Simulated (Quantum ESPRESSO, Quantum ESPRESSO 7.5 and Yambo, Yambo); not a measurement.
## Quasiparticle gap of ZrS2 (1T monolayer) in Yambo

Aim: the G0W0 gap of ZrS2 (1T monolayer) on PBE, step by step.

Main program and level: Quantum ESPRESSO 7.5 and Yambo 5.3.0; PBE and many-body steps on it, plane waves.

Report form: the programs' logs are mostly left out.

### Step 1. The structure

The cell holds 3 atoms: 1 Zr and 2 S. Cell: a = 3.689 Å, b = 3.689 Å, c = 16.000 Å, α = 90.0°, β = 90.0°, γ = 120.0°. Vacuum lies along c.

The structure was relaxed with PBE. The runs that relaxed it are not among those shown.

### Step 2. Ground state

This step: Quantum ESPRESSO 7.5; DFT, PBE, plane waves, norm-conserving pseudopotentials.

The ground-state density comes first.

The input, pw.in:

```
&control
  calculation = 'scf'
  prefix = 'x'
  outdir = 'o'
  pseudo_dir = 'pseudo'
/
&system
  ibrav = 0
  nat = 3
  ntyp = 2
  ecutwfc = 58.0
  nbnd = 17
  force_symmorphic = .true.
/
&electrons
  conv_thr = 1e-10
  electron_maxstep = 80
  mixing_beta = 0.5
/
ATOMIC_SPECIES
  Zr 91.224 Zr.upf
  S 32.06 S.upf
CELL_PARAMETERS angstrom
  3.6890878886 -0.0000000002 0.0000000000
  -1.8445439442 3.1948438284 0.0000000000
  0.0000000000 0.0000000000 16.0000000000
ATOMIC_POSITIONS crystal
  Zr 0.0000000000 0.0000000000 0.5000000000
  S 0.3333333333 0.6666666667 0.5903858187
  S 0.6666666667 0.3333333333 0.4096141813
K_POINTS automatic
  9 9 1 0 0 0
```

On the command line:

```
$ OMP_NUM_THREADS=1 mpirun -n 8 pw.x -nk 8 -in pw.in > pw.out
```

The job ended after 9.6 s (8 MPI ranks of Intel Xeon Platinum 8559C (Emerald Rapids), shared host; peak memory 0.78 GiB; 75 s of CPU time).

This step gave:

```
total energy               : -1982.7846 eV
gap                        : 1.230 eV
k of the valence top       : 0, 0, 0
k of the conduction bottom : 0, 0.4444, 0
least direct gap           : 1.689 eV
```

The gap is indirect, with the least direct gap 0.46 eV higher.

### Step 3. Bands along the symmetry lines

The cheap functional maps the bands first; the places of the edges decide which points the dearer methods must see.

The input, pw.in:

```
&control
  calculation = 'bands'
  prefix = 'x'
  outdir = 'o'
  pseudo_dir = 'pseudo'
/
&system
  ibrav = 0
  nat = 3
  ntyp = 2
  ecutwfc = 58.0
  nbnd = 18
  force_symmorphic = .true.
/
&electrons
  conv_thr = 1e-9
  electron_maxstep = 80
  diago_full_acc = .true.
  diago_thr_init = 5e-6
/
ATOMIC_SPECIES
  Zr 91.224 Zr.upf
  S 32.06 S.upf
CELL_PARAMETERS angstrom
  3.6890878886 -0.0000000002 0.0000000000
  -1.8445439442 3.1948438284 0.0000000000
  0.0000000000 0.0000000000 16.0000000000
ATOMIC_POSITIONS crystal
  Zr 0.0000000000 0.0000000000 0.5000000000
  S 0.3333333333 0.6666666667 0.5903858187
  S 0.6666666667 0.3333333333 0.4096141813
K_POINTS crystal
  25
  0.00000000 0.00000000 0.00000000 1
  0.06250000 0.00000000 0.00000000 1
  0.12500000 0.00000000 0.00000000 1
  0.18750000 0.00000000 0.00000000 1
  0.25000000 0.00000000 0.00000000 1
  0.31250000 0.00000000 0.00000000 1
  0.37500000 0.00000000 0.00000000 1
  0.43750000 0.00000000 0.00000000 1
  0.50000000 0.00000000 0.00000000 1
  0.47916667 0.04166667 0.00000000 1
  0.45833333 0.08333333 0.00000000 1
  0.43750000 0.12500000 0.00000000 1
  0.41666666 0.16666666 0.00000000 1
  0.39583333 0.20833333 0.00000000 1
  0.37500000 0.25000000 0.00000000 1
  0.35416666 0.29166666 0.00000000 1
  0.33333333 0.33333333 0.00000000 1
  0.29166666 0.29166666 0.00000000 1
  0.25000000 0.25000000 0.00000000 1
  0.20833333 0.20833333 0.00000000 1
  0.16666666 0.16666666 0.00000000 1
  0.12500000 0.12500000 0.00000000 1
  0.08333333 0.08333333 0.00000000 1
  0.04166667 0.04166667 0.00000000 1
  0.00000000 0.00000000 0.00000000 1
```

Elapsed: 5.5 s, on 8 MPI ranks; peak memory 0.72 GiB.

This step gave:

```
gap                        : 1.208 eV
k of the valence top       : 0, 0, 0
k of the conduction bottom : 0.5, 0, 0
least direct gap           : 1.689 eV
```

The gap is 1.208 eV, −0.022 eV from the run before at this level.

The electronic bands at the labelled points (eV, zero at the top of the highest filled band):

```
  point  band 9  band 10  band 11  band 12  band 13  band 14  band 15  band 16
      Γ   -2.60    -0.77     0.00     0.00     1.69     1.69     2.64     5.23
halfway   -2.35    -2.18    -0.84    -0.40     1.54     2.83     3.24     4.57
      M   -2.36    -2.16    -1.10    -0.93     1.21     3.35     3.63     5.58
halfway   -2.14    -2.05    -1.74    -1.17     1.87     3.30     3.35     5.07
      K   -3.03    -1.75    -1.75    -1.50     2.38     3.17     3.17     5.30
halfway   -2.60    -1.91    -1.48    -0.44     2.12     2.39     3.50     4.58
      Γ   -2.60    -0.77     0.00     0.00     1.69     1.69     2.64     5.23
```

### Step 4. Empty states on the mesh, 6×6×1 mesh, 100 bands

The sums over transitions need many empty states on a uniform mesh; this step solves for them.

The input, pw.in:

```
&control
  calculation = 'nscf'
  prefix = 'x'
  outdir = 'o'
  pseudo_dir = 'pseudo'
/
&system
  ibrav = 0
  nat = 3
  ntyp = 2
  ecutwfc = 58.0
  nbnd = 100
  force_symmorphic = .true.
/
&electrons
  conv_thr = 1e-9
  electron_maxstep = 80
  diago_full_acc = .true.
  diago_thr_init = 5e-6
/
ATOMIC_SPECIES
  Zr 91.224 Zr.upf
  S 32.06 S.upf
CELL_PARAMETERS angstrom
  3.6890878886 -0.0000000002 0.0000000000
  -1.8445439442 3.1948438284 0.0000000000
  0.0000000000 0.0000000000 16.0000000000
ATOMIC_POSITIONS crystal
  Zr 0.0000000000 0.0000000000 0.5000000000
  S 0.3333333333 0.6666666667 0.5903858187
  S 0.6666666667 0.3333333333 0.4096141813
K_POINTS automatic
  6 6 1 0 0 0
```

On the command line:

```
$ OMP_NUM_THREADS=1 mpirun -n 8 pw.x -nk 4 -in pw.in > pw.out
```

It took 11 s on 8 MPI ranks; peak memory 0.8 GiB.

Numbers from this step:

```yaml
gap: 1.208 eV
k_of_the_valence_top: 0, 0, 0
k_of_the_conduction_bottom: 0, -0.5, 0
least_direct_gap: 1.689 eV
k_points_computed: 7
lowest_point_of_the_top_converged_band_above_the_valence_top: 34.36 eV
```

On this mesh the gap is 1.208 eV.

### Step 5. Conversion and set-up

This step: Yambo 5.3.0; conversion and set-up on PBE, plane waves, norm-conserving pseudopotentials.

The states are converted to the many-body program's format and the q mesh is built.

On the command line:

```
$ (cd o/x.save; p2y > p2y.log; mv SAVE ../..); yambo > setup.log
```

### Step 6. Screening and self-energy, 6×6×1 mesh, 100 bands, screening to 108.8 eV

Now the one-shot GW correction: screening in the RPA, then the self-energy of the levels asked for.

This step: G0W0 on PBE, plane waves, norm-conserving pseudopotentials.

The input, gw1.in:

```
HF_and_locXC
gw0
dyson
ppa
em1d
rim_cut
rim_w
RandQpts= 3000000
RandGvec= 100 RL
CUTGeo= "slab z"
RandGvecW= 9 RL
EXXRLvcs= 58 Ry
VXCRLvcs= 232 Ry
Chimod= "HARTREE"
% BndsRnXp
 1 | 100 |
%
NGsBlkXp= 8 Ry
% LongDrXp
 1 | 1 | 0 |
%
% GbndRnge
 1 | 100 |
%
DysSolver= "n"
ExtendOut
PPAPntXp= 27.21138 eV
% QPkrange
 1 | 1 | 11 | 14 |
 4 | 4 | 11 | 14 |
%
```

On the command line:

```
$ OMP_NUM_THREADS=2 mpirun -n 4 yambo -F gw1.in -J gw1 -C gw1 > gw1.log
```

Numbers from this step:

| Property | Result |
| --- | --- |
| G0W0 gap on the points computed | 2.707 eV |
| starting gap on the mesh | 1.208 eV |
| k of the valence top | 0, 0, 0 |
| k of the conduction bottom | 0, -0.5, 0 |
| least direct G0W0 gap on the computed points | 3.399 eV |
| Z at the valence top | 0.7470 |
| Z at the conduction bottom | 0.7581 |

The gap on the mesh goes from 1.21 eV to 2.71 eV, a correction of +1.50 eV. The start differs from the 1.23 eV found before because the two sample other k points.

Limits: finite bands, cutoff and mesh; no spin-orbit coupling. v1 is the top filled band, c1 the lowest empty one. The levels before and after the correction (eV, zero at the valence-band top of each column):

```
           conduction bottom  valence top
Kohn-Sham               1.21         0.00
     G0W0               2.71         0.00
```

```
                   level  energy (eV)
Kohn-Sham        Γ v2-v1        0.000
Kohn-Sham        Γ c1-c2        1.689
Kohn-Sham  (0 -0.5 0) v2       -1.101
Kohn-Sham  (0 -0.5 0) v1       -0.927
Kohn-Sham  (0 -0.5 0) c1        1.208
Kohn-Sham  (0 -0.5 0) c2        3.352
     G0W0        Γ v2-v1        0.000
     G0W0        Γ c1-c2        3.399
     G0W0  (0 -0.5 0) v2       -1.269
     G0W0  (0 -0.5 0) v1       -1.033
     G0W0  (0 -0.5 0) c1        2.707
     G0W0  (0 -0.5 0) c2        5.292
```

### Step 7. Where the time went

Times are wall times on the hardware named with each run, good to a factor of about two.

```
                          step     time  memory (GiB)
                  ground state    9.6 s          0.78
bands along the symmetry lines    5.5 s          0.72
      empty states on the mesh     11 s           0.8
```

### Step 8. Outcome

```json
{"PBE gap": "1.21 eV, indirect", "G0W0 gap on the mesh": "2.71 eV", "GW settings": "6×6×1 mesh, 100 bands, screening to 108.8 eV, Godby-Needs plasmon pole", "known limits": "not at the basis limit; no spin-orbit coupling"}
```

In words: G0W0 moves the gap on the mesh from 1.21 eV to 2.71 eV (+1.50 eV), with Z of 0.75 and 0.76 at the edges. Only 2 of the mesh's irreducible points were corrected, so a valley elsewhere could overtake. The dearest step here is «screening and self-energy». Bands and cutoff are finite, so the gap is not at the basis limit. The miss can reach some tenths of an eV and take either sign; the mesh is an error of its own. In the G0W0 run levels were corrected at 2 k points alone, so a gap called «on the mesh» is the least over those, and an edge elsewhere would be missed. The many-body steps are scalar-relativistic: spin-orbit coupling is not in them.

[Paths, hosts, dates, memory and timing lines, banners, echoed tables and standing remarks are left out of the program output.]

[Logs are printed without paths, hosts, clocks, repeated set-up lines and the standing remarks that a program may print on its own settings, such as how far it seeks lower states.]

[Runs of the session that timed out or met a known fault of the program may be left out.]

[Hosts, paths, dates, database ids (printed as entryN), source tags and the programs' standing remarks are cut or masked in the printed files.]
